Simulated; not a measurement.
Records of electronic-structure calculations.

```cif
data_alcdbs4
_symmetry_space_group_name_H-M 'I-4'
_symmetry_Int_Tables_number 82
_cell_length_a 5.5879
_cell_length_b 5.5879
_cell_length_c 8.9885
_cell_angle_alpha 90.000
_cell_angle_beta 90.000
_cell_angle_gamma 90.000
_cell_volume 280.66
loop_
_atom_site_label
_atom_site_type_symbol
_atom_site_symmetry_multiplicity
_atom_site_Wyckoff_symbol
_atom_site_fract_x
_atom_site_fract_y
_atom_site_fract_z
_atom_site_occupancy
B1 B 2 c 0.00000 0.50000 0.25000 1
Al1 Al 2 a 0.00000 0.00000 0.00000 1
Cd1 Cd 2 b 0.50000 0.50000 0.00000 1
S1 S 8 g 0.19404 0.26935 0.14556 1
_calc_subject 'AlCdBS4 (built on the sites of a database entry of Al2CdS4): from the cell to its phonons'
_calc_method 'DFT PBEsol, scalar-relativistic, plane waves, PAW'
_calc_program 'unnamed code'
_calc_settings_of_one_run 'cutoff 420 eV, 8×8×8 k-mesh, fixed occupations'
_calc_cost '4 runs, 3.2 min in all on 8 threads of Intel Xeon Platinum 8488C (Sapphire Rapids), shared host (the runs of this entry)'
_calc_notes 'The structure was built from a prototype and need not be the compound’s stable phase. The starting cell was built on a prototype and not taken from a measurement, so the phase need not exist. With the macroscopic field of the longitudinal modes the top of the zone-centre spectrum lies at 684 cm⁻¹, against 658 cm⁻¹ without it. These are harmonic frequencies at zero temperature: anharmonic shifts, linewidths and thermal expansion are left out.'
_calc_space_group_after_relaxation_within_0p01_a 'I-4'
_calc_volume_per_atom '20.0 Å³'
_calc_gap_on_the_k_mesh '2.79 eV'
_calc_highest_optical_mode_at_the_zone_centre_no_lo_to_term '658 cm⁻¹'
_calc_top_of_the_zone_centre_spectrum_with_the_field '684 cm⁻¹'
_calc_lowest_optical_zone_centre_mode '90.8 cm⁻¹'
_calc_mean_high_frequency_dielectric_constant '5.70'
_calc_mean_static_dielectric_constant '8.75'
_calc_largest_born_charge_third_of_the_trace '2.69 e'
_calc_imaginary_modes_at_gamma_the_only_wavevector_solved 'none'
```

[Logs are printed without paths, hosts, clocks, repeated set-up lines and the standing remarks that a program may print on its own settings, such as how far it seeks lower states.]

[Hosts, paths, dates, database ids (printed as entryN), source tags and the programs' standing remarks are cut or masked in the printed files.]
